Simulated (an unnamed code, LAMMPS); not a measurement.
# Molecular dynamics of a frame of liquid 67SiO2-18Na2O-15SrO (mol %) from 3300 K, run at 300 K (111 atoms), part 2 of 3

Wanted: a short trajectory of a frame of liquid 67SiO2-18Na2O-15SrO (mol %) from 3300 K, run at 300 K (111 atoms) with its pair distributions.

unnamed code; Kohn-Sham DFT, PBE, PAW (set soft_2), plane waves.

The cell: 26 Si, 14 Na, 6 Sr and 65 O. The starting topology of bonds comes from the classical model. The cell was made at 3300 K but the dynamics is set to 300 K: the trajectory isn't one at 3300 K. The Brillouin zone is sampled at Γ only, in a cell whose shortest periodic width is 12 Å.

So far. Step 3 (Single point at the start): The r.m.s. force component of 3.6 eV/Å and the pressure of 7.1 GPa set the starting point.

## Step 4: Dynamics started at 300 K

A Langevin thermostat couples each atom to a heat bath, at the price of damped dynamics. The time step is 1.0 fs.

Contents of input.yaml:

```yaml
crystal:
  lattice:
    - [11.68, 0.0, 0.0]
    - [0.0, 11.68, 0.0]
    - [0.0, 0.0, 11.68]
  atoms:
    [... the 111 atom lines of step 3 ...]
kpoints:
  mp_grid: { grid: [1, 1, 1] }
hamiltonian:
  xc: pbe
scf:
  occupations: { method: gaussian, width: 0.05 }
output:
  forces: true
  stress: true
md:
  timestep: 1.0
  n_steps: 200
  ensemble: nvt_langevin
  temperature: 300
  initial_velocities: maxwell_boltzmann
  seed: 7146
```

On the command line:

```
$ dft run input.yaml --threads 4 --pin off --max-ram 8192MiB --backend cpu --events-out ev --progress --plain --runs-dir out
```

Numbers of over 12 decimals in the logs are rounded to 6 here.

The log of the run:

```text
Warning: md: disabling space-group detection — thermal motion breaks the input geometry's symmetry, so no spatial operation reduces the k-mesh or symmetrises the density; time reversal is kept, so that k and −k are solved as one point where they differ and the mesh holds both, and exact exchange and, on two spinor components, a DFT+U term hold to it where the run has them: [...]
Warning: output.stress: scf.convergence.dr2_threshold = 1e-7 eV (the SCF's general default) is looser than the 1.08e-8 eV advised for a printed stress (1e-10 eV for each atom of the cell: 111, of which 108 are counted). What an SCF threshold leaves in a stress goes as its square root, and in the free energy as the threshold itself, and one threshold admits the most on a small cell: [...]
[...]
Crystal: 111 atoms, lattice volume = 1593.414 Å³
Basis set: ecut = 420 eV, 31103 PW (Γ), exchange–correlation on 160×160×160 points (8 copies of the dense FFT grid, shifted against one another)
Bands: 451, of which v1, the nominal top of the filled ones, is band 340 counted from 1 (339 counted from 0)
Symmetry: 1 space group operations
k-points: 1
[...]
SCF iter   1: F=—  HF=-95555.707379 eV  |F-HF|=—  |Δ(HF+E_count)|=         —  Δρ=4.67e-3  dr2=5.89e-1  ethr=1.77e-3  ⟨swp⟩=10.0  Hψ=2257  notcnv=0  defer=77
[...]
SCF iter  11: F=-95555.607970 eV  HF=-95555.607970 eV  |F-HF|=7.60e-9  |Δ(HF+E_count)|=   1.65e-7  Δρ=1.98e-6  dr2=5.78e-8  ethr=1.47e-11  ⟨swp⟩=4.0  Hψ=1330  notcnv=0
SCF 1 converged in 11 iterations: F = -95555.607970 eV  dr2 = 5.78e-8
[...]
md step     0: t =     0.00 fs  T =   297.3 K  F+E_penalty+E_count = -95555.60797043 eV  E_kin = 4.265580 eV  P_inst = 7.3678 GPa  (11 SCF iters)
[... from here on, the SCF cycles and remarks between the steps are left out ...]
md step     1: t =     1.00 fs  T =   371.7 K  F+E_penalty+E_count = -95556.65105249 eV  E_kin = 5.333464 eV  P_inst = 7.0741 GPa  (9 SCF iters)
md step     2: t =     2.00 fs  T =   558.2 K  F+E_penalty+E_count = -95559.30526362 eV  E_kin = 8.008485 eV  P_inst = 6.3954 GPa  (9 SCF iters)
md step     3: t =     3.00 fs  T =   786.4 K  F+E_penalty+E_count = -95562.80557812 eV  E_kin = 11.283297 eV  P_inst = 5.4503 GPa  (9 SCF iters)
md step     4: t =     4.00 fs  T =  1026.0 K  F+E_penalty+E_count = -95566.42916548 eV  E_kin = 14.721591 eV  P_inst = 4.3969 GPa  (9 SCF iters)
md step     5: t =     5.00 fs  T =  1236.9 K  F+E_penalty+E_count = -95569.64724196 eV  E_kin = 17.746292 eV  P_inst = 3.3522 GPa  (7 SCF iters)
md step     6: t =     6.00 fs  T =  1406.2 K  F+E_penalty+E_count = -95572.17855148 eV  E_kin = 20.175371 eV  P_inst = 2.4105 GPa  (7 SCF iters)
md step     7: t =     7.00 fs  T =  1503.6 K  F+E_penalty+E_count = -95573.96455620 eV  E_kin = 21.574052 eV  P_inst = 1.5900 GPa  (7 SCF iters)
md step     8: t =     8.00 fs  T =  1569.3 K  F+E_penalty+E_count = -95575.05515133 eV  E_kin = 22.516729 eV  P_inst = 0.9382 GPa  (6 SCF iters)
md step     9: t =     9.00 fs  T =  1578.5 K  F+E_penalty+E_count = -95575.57504598 eV  E_kin = 22.647907 eV  P_inst = 0.4150 GPa  (7 SCF iters)
md step    10: t =    10.00 fs  T =  1563.5 K  F+E_penalty+E_count = -95575.68290449 eV  E_kin = 22.432696 eV  P_inst = 0.0266 GPa  (10 SCF iters)
md step    11: t =    11.00 fs  T =  1547.6 K  F+E_penalty+E_count = -95575.55633734 eV  E_kin = 22.204375 eV  P_inst = -0.2473 GPa  (8 SCF iters)
md step    12: t =    12.00 fs  T =  1520.5 K  F+E_penalty+E_count = -95575.37315952 eV  E_kin = 21.815821 eV  P_inst = -0.4698 GPa  (7 SCF iters)
md step    13: t =    13.00 fs  T =  1498.1 K  F+E_penalty+E_count = -95575.27423955 eV  E_kin = 21.494864 eV  P_inst = -0.6719 GPa  (6 SCF iters)
md step    14: t =    14.00 fs  T =  1489.0 K  F+E_penalty+E_count = -95575.34769461 eV  E_kin = 21.363669 eV  P_inst = -0.8718 GPa  (6 SCF iters)
md step    15: t =    15.00 fs  T =  1481.9 K  F+E_penalty+E_count = -95575.58897624 eV  E_kin = 21.262155 eV  P_inst = -1.0843 GPa  (6 SCF iters)
md step    16: t =    16.00 fs  T =  1497.8 K  F+E_penalty+E_count = -95575.93644998 eV  E_kin = 21.490088 eV  P_inst = -1.2864 GPa  (7 SCF iters)
md step    17: t =    17.00 fs  T =  1496.3 K  F+E_penalty+E_count = -95576.34130159 eV  E_kin = 21.468398 eV  P_inst = -1.5099 GPa  (7 SCF iters)
md step    18: t =    18.00 fs  T =  1492.1 K  F+E_penalty+E_count = -95576.73916523 eV  E_kin = 21.407961 eV  P_inst = -1.7234 GPa  (7 SCF iters)
md step    19: t =    19.00 fs  T =  1493.2 K  F+E_penalty+E_count = -95577.08753438 eV  E_kin = 21.424706 eV  P_inst = -1.9037 GPa  (6 SCF iters)
md step    20: t =    20.00 fs  T =  1482.9 K  F+E_penalty+E_count = -95577.41241485 eV  E_kin = 21.276475 eV  P_inst = -2.0594 GPa  (10 SCF iters)
md step    21: t =    21.00 fs  T =  1485.7 K  F+E_penalty+E_count = -95577.77269216 eV  E_kin = 21.316230 eV  P_inst = -2.1697 GPa  (7 SCF iters)
md step    22: t =    22.00 fs  T =  1471.0 K  F+E_penalty+E_count = -95578.21325508 eV  E_kin = 21.106219 eV  P_inst = -2.2720 GPa  (6 SCF iters)
md step    23: t =    23.00 fs  T =  1489.4 K  F+E_penalty+E_count = -95578.76053558 eV  E_kin = 21.369811 eV  P_inst = -2.3324 GPa  (7 SCF iters)
[...]
md step   193: t =   193.00 fs  T =   596.8 K  F+E_penalty+E_count = -95602.75052484 eV  E_kin = 8.563507 eV  P_inst = 1.7855 GPa  (6 SCF iters)
md step   194: t =   194.00 fs  T =   583.1 K  F+E_penalty+E_count = -95602.77376690 eV  E_kin = 8.366666 eV  P_inst = 1.8552 GPa  (7 SCF iters)
md step   195: t =   195.00 fs  T =   581.5 K  F+E_penalty+E_count = -95602.78976829 eV  E_kin = 8.343616 eV  P_inst = 1.9277 GPa  (7 SCF iters)
md step   196: t =   196.00 fs  T =   565.5 K  F+E_penalty+E_count = -95602.81017565 eV  E_kin = 8.113133 eV  P_inst = 1.9707 GPa  (6 SCF iters)
md step   197: t =   197.00 fs  T =   559.4 K  F+E_penalty+E_count = -95602.84129797 eV  E_kin = 8.026642 eV  P_inst = 2.0050 GPa  (6 SCF iters)
md step   198: t =   198.00 fs  T =   556.2 K  F+E_penalty+E_count = -95602.90326010 eV  E_kin = 7.979760 eV  P_inst = 2.0236 GPa  (6 SCF iters)
md step   199: t =   199.00 fs  T =   557.9 K  F+E_penalty+E_count = -95603.00082979 eV  E_kin = 8.004558 eV  P_inst = 2.0255 GPa  (6 SCF iters)
md step   200: t =   200.00 fs  T =   553.5 K  F+E_penalty+E_count = -95603.12584327 eV  E_kin = 7.941719 eV  P_inst = 2.0068 GPa  (9 SCF iters)
SCF converged after 9 iterations
Free energy (F): -95603.125843 eV
[...]
Internal energy: -95603.125843 eV  (E = F + TS)
E sigma→0 (E₀):  -95603.125843 eV
Fermi energy:    6.046139 eV
[...]
--- Forces (eV/Å), atoms counted from 1 ---
  atom   1  Si     0.59566242     3.29440318    -0.93613496
  atom   2  Si    -0.24686987    -0.68832397    -1.87493834
  atom   3  Si     2.62005306    -0.65891563     0.16473974
  atom   4  Si     2.48878472    -0.98791552    -0.09199714
  atom   5  Si     0.66077678     0.83673792    -0.13585171
  atom   6  Si    -3.50503951    -2.78846696     1.61768899
  atom   7  Si    -0.15525952     0.03571951    -0.66069666
  atom   8  Si    -0.87718139     1.95835099    -1.70763359
  atom   9  Si    -0.55866456    -1.26552263     2.30420005
  atom  10  Si     2.56808138    -0.31047200    -0.62419543
  atom  11  Si    -0.25375710     0.78835513    -1.00666531
  atom  12  Si    -0.15362427    -0.27846344     2.48739515
  atom  13  Si     0.91601586    -0.18167597    -0.01560117
  atom  14  Si    -0.06574049    -0.31875275     0.89372356
[...]
atom 110  O     -0.45707961    -0.75885614     1.00699240
  atom 111  O     -0.17235124    -0.40309615    -0.36361329
  max |Σ_I F_I| component: 6.11e-5 eV/Å
--- Stress (GPa, compression-positive) ---
        1.005132       1.623432       1.070086
        1.623431       1.791648      -1.015038
        1.070085      -1.015040       1.626674
  P = ⅓ Tr σ = 1.4745 GPa (14.745 kbar)
--- MD trajectory: 200 steps, t = 0.0 → 200.0 fs ---
  final state: T = 553.5 K   F+E_penalty+E_count = -95603.12584327 eV   E_kin = 7.941719 eV
```

Run time: 39 min. Hardware: 4 threads of Arm Neoverse V2, shared host; peak memory 2.3 GiB.

The program notes that the SCF threshold is loose for the stress and it switched symmetry off.

Rows from the run:

| time (fs) | T (K) | potential (meV/atom) |
| --- | --- | --- |
| 0.0 | 297 | 0.0 |
| 13.0 | 1498 | -177.2 |
| 27.0 | 1592 | -235.7 |
| 40.0 | 1763 | -310.9 |
| 53.0 | 1481 | -310.7 |
| 67.0 | 1348 | -339.3 |
| 80.0 | 1162 | -351.0 |
| 93.0 | 875 | -341.5 |
| 107.0 | 1020 | -376.4 |
| 120.0 | 854 | -377.3 |
| 133.0 | 803 | -387.1 |
| 147.0 | 755 | -397.5 |
| 160.0 | 719 | -410.0 |
| 173.0 | 663 | -416.3 |
| 187.0 | 618 | -421.2 |
| 200.0 | 554 | -428.1 |

Mean square displacement from the first frame to the last: Si 0.23 Å², Na 1.1 Å², Sr 0.57 Å², O 0.53 Å².

The mean square displacement by time lag:

| time lag (fs) | Na (Å²) | O (Å²) | Si (Å²) | Sr (Å²) |
| --- | --- | --- | --- | --- |
| 1.0 | 1.2e-4 | 1.6e-4 | 9.2e-5 | 3.0e-5 |
| 5.0 | 0.00309 | 0.00398 | 0.00225 | 7.7e-4 |
| 9.0 | 0.0100 | 0.0122 | 0.00680 | 0.00249 |
| 13.0 | 0.0208 | 0.0235 | 0.0127 | 0.00522 |
| 17.0 | 0.0352 | 0.0364 | 0.0190 | 0.00893 |
| 21.0 | 0.0530 | 0.0499 | 0.0247 | 0.0136 |
| 25.0 | 0.0738 | 0.0632 | 0.0296 | 0.0192 |
| 29.0 | 0.0973 | 0.0766 | 0.0339 | 0.0258 |
| 34.0 | 0.130 | 0.0936 | 0.0392 | 0.0352 |
| 38.0 | 0.157 | 0.108 | 0.0437 | 0.0436 |
| 42.0 | 0.186 | 0.122 | 0.0488 | 0.0529 |
| 46.0 | 0.216 | 0.137 | 0.0543 | 0.0628 |
| 50.0 | 0.246 | 0.151 | 0.0599 | 0.0734 |
| 54.0 | 0.277 | 0.164 | 0.0655 | 0.0846 |
| 58.0 | 0.307 | 0.176 | 0.0710 | 0.0964 |
| 62.0 | 0.337 | 0.187 | 0.0765 | 0.109 |
| 67.0 | 0.373 | 0.200 | 0.0833 | 0.125 |
| 71.0 | 0.402 | 0.209 | 0.0887 | 0.138 |
| 75.0 | 0.430 | 0.219 | 0.0938 | 0.151 |
| 79.0 | 0.457 | 0.228 | 0.0985 | 0.165 |
| 83.0 | 0.484 | 0.238 | 0.103 | 0.178 |
| 87.0 | 0.509 | 0.247 | 0.107 | 0.192 |
| 91.0 | 0.532 | 0.256 | 0.112 | 0.206 |
| 95.0 | 0.555 | 0.264 | 0.116 | 0.220 |
| 100.0 | 0.583 | 0.274 | 0.123 | 0.238 |

Over the second half of 200 fs the temperature averages 756 K, falling from about 931 to 602 K (means over the first and last quarter of that half). From first frame to last Na has the largest mean square displacement, 1.1 Å² at the end; the farthest move is 2.03 Å. The mean temperature of 756 K lies well off the 300 K of the input, so the thermostat hasn't yet brought the run to equilibrium. The run spans 0.20 ps, too short for its means to be equilibrium values.

## Step 5: Distances and neighbours late in the run

The g(r) is a mean over the second half; what follows it is taken at the last frame.

Bonds before and after, by the cutoffs listed below:

| pair | bonds before | bonds after | mean before (Å) | mean after (Å) | spread before (Å) | spread after (Å) |
| --- | --- | --- | --- | --- | --- | --- |
| O-Si | 102 | 104 | 1.659 | 1.651 | 0.155 | 0.063 |
| O-Na | 73 | 73 | 2.582 | 2.513 | 0.309 | 0.280 |

Density 2.73 g/cm³, 14.36 Å³ an atom.

Mean of 14 frames. Pair distribution functions g(r), in bins of 0.2 Å:

| r (Å) | total | O-O | O-Si | O-Na | O-Sr | Si-Si | Si-Na |
| --- | --- | --- | --- | --- | --- | --- | --- |
| 1.40 | 0.03 | 0.00 | 0.12 | 0.00 | 0.00 | 0.00 | 0.00 |
| 1.60 | 2.98 | 0.00 | 10.86 | 0.00 | 0.00 | 0.00 | 0.00 |
| 1.80 | 0.89 | 0.00 | 3.24 | 0.00 | 0.00 | 0.00 | 0.00 |
| 2.00 | 0.07 | 0.00 | 0.06 | 0.40 | 0.00 | 0.00 | 0.00 |
| 2.20 | 0.49 | 0.00 | 0.00 | 2.80 | 1.14 | 0.00 | 0.00 |
| 2.40 | 0.62 | 0.38 | 0.00 | 1.89 | 3.29 | 0.00 | 0.10 |
| 2.60 | 1.48 | 3.25 | 0.02 | 1.26 | 2.25 | 0.00 | 0.45 |
| 2.80 | 1.36 | 2.90 | 0.10 | 1.08 | 0.85 | 0.30 | 1.67 |
| 3.00 | 0.85 | 0.76 | 0.14 | 0.91 | 0.78 | 3.57 | 2.20 |
| 3.20 | 0.85 | 0.62 | 0.44 | 0.86 | 0.39 | 3.70 | 2.08 |
| 3.40 | 0.90 | 0.75 | 0.83 | 0.85 | 0.42 | 0.24 | 2.31 |
| 3.60 | 1.04 | 0.81 | 1.35 | 1.02 | 0.74 | 0.15 | 1.46 |
| 3.80 | 0.99 | 0.80 | 1.28 | 0.89 | 0.84 | 0.32 | 1.27 |
| 4.00 | 1.09 | 0.74 | 1.63 | 1.17 | 1.01 | 0.26 | 1.00 |
| 4.20 | 1.03 | 0.66 | 1.71 | 0.96 | 0.91 | 0.40 | 0.83 |
| 4.40 | 0.98 | 0.75 | 1.19 | 1.09 | 1.31 | 0.81 | 0.77 |
| 4.60 | 0.93 | 0.93 | 0.75 | 1.26 | 1.00 | 1.18 | 0.79 |
| 4.80 | 1.04 | 1.25 | 0.74 | 1.19 | 1.25 | 1.25 | 0.67 |
| 5.00 | 1.10 | 1.40 | 0.77 | 0.96 | 1.46 | 1.46 | 0.77 |
| 5.20 | 1.03 | 1.30 | 0.75 | 0.98 | 1.02 | 1.13 | 0.93 |
| 5.40 | 1.01 | 1.19 | 0.86 | 1.00 | 1.11 | 0.90 | 1.01 |
| 5.60 | 0.93 | 0.86 | 0.86 | 1.03 | 0.72 | 1.23 | 1.34 |

Bonds by pair of elements; cutoffs follow the first minimum of g(r), held within bounds set by covalent radii, and pairs that aren't listed don't count as bonded:

| pair A-B | cutoff (Å) | bonds | mean length (Å) | spread (Å) | shortest (Å) | B about A | A about B |
| --- | --- | --- | --- | --- | --- | --- | --- |
| O-Si | 2.16 | 104 | 1.65 | 0.063 | 1.47 | 1.6 | 4 |
| O-Na | 3.08 | 73 | 2.51 | 0.28 | 1.98 | 1.12 | 5.21 |
| O-Sr | 3.05 | 30 | 2.54 | 0.195 | 2.19 | 0.462 | 5 |

The cutoff for O-Sr falls short of the minimum of g(r), so counts run low and odd coordinations can be artefacts.

How many atoms have how many bonded neighbours:

| element | mean | 2 | 3 | 4 | 5 | 6 | 7 |
| --- | --- | --- | --- | --- | --- | --- | --- |
| Na | 5.21 | 1 | 0 | 0 | 8 | 4 | 1 |
| O | 3.19 | 9 | 38 | 15 | 3 | 0 | 0 |
| Si | 4 | 0 | 0 | 26 | 0 | 0 | 0 |
| Sr | 5 | 0 | 1 | 1 | 1 | 3 | 0 |

Bond angles (no mean is given where the spread exceeds 20°):

| angle | count | mean (°) | spread (°) |
| --- | --- | --- | --- |
| O-Na-O | 162 | - | - |
| O-Si-O | 156 | 109 | 6.9 |
| Na-O-Si | 106 | 103 | 17.1 |
| O-Sr-O | 64 | - | - |
| Si-O-Si | 40 | 138 | 11.4 |

Oxygen atoms by the number of network formers (Si, P, Ge, B, Al, As, Ga) bound to them:

| network formers bound to O | O atoms | per cent |
| --- | --- | --- |
| 0 | 1 | 1.5 |
| 1 | 24 | 36.9 |
| 2 | 40 | 61.5 |

Network units: each former by its oxygen neighbours and how many of them bridge to another former:

| former | O neighbours | bridging O | atoms |
| --- | --- | --- | --- |
| Si | 4 | 2 | 5 |
| Si | 4 | 3 | 14 |
| Si | 4 | 4 | 7 |

Bond length by coordination (bonds to H left out):

| element | coordination | atoms | mean bond length (Å) |
| --- | --- | --- | --- |
| Na | 2 | 1 | 2.35 |
| Na | 5 | 8 | 2.49 |
| Na | 6 | 4 | 2.54 |
| Na | 7 | 1 | 2.61 |
| O | 2 | 9 | 1.74 |
| O | 3 | 38 | 1.99 |
| O | 4 | 15 | 2.29 |
| O | 5 | 3 | 2.41 |
| Sr | 3 | 1 | 2.50 |
| Sr | 4 | 1 | 2.45 |
| Sr | 5 | 1 | 2.57 |
| Sr | 6 | 3 | 2.56 |

Rings of the network by King's shortest-path rule, up to 12 atoms, one path for each pair of neighbours; H, halogens, alkali and alkaline-earth atoms are left out, and the last column divides by all other atoms, bonded or not:

| ring size (atoms) | rings | per network atom |
| --- | --- | --- |
| 8 | 5 | 0.055 |
| 10 | 2 | 0.022 |
| 12 | 1 | 0.011 |

For some of the pairs, g(r) has its first main peak near 2.7 Å (O-O), 1.6 Å (O-Si), 2.2 Å (O-Na), 2.5 Å (O-Sr) and 3.1 Å (Si-Si). 62 % of the oxygens bridge two formers (Si) and 37 % are non-bridging; 2 % join none. The commonest Si unit has 4 oxygens, 3 of them shared with other formers (14 of 26 atoms). Rings of 8 atoms are the most common (62 % of those counted); sizes run from 8 to 12, where the search stops.

(Part 2 of 3 ends here.)

[Logs are printed without paths, hosts, clocks, repeated set-up lines and the standing remarks that a program may print on its own settings, such as how far it seeks lower states.]

[Hosts, paths, dates, database ids (printed as entryN), source tags and the programs' standing remarks are cut or masked in the printed files.]
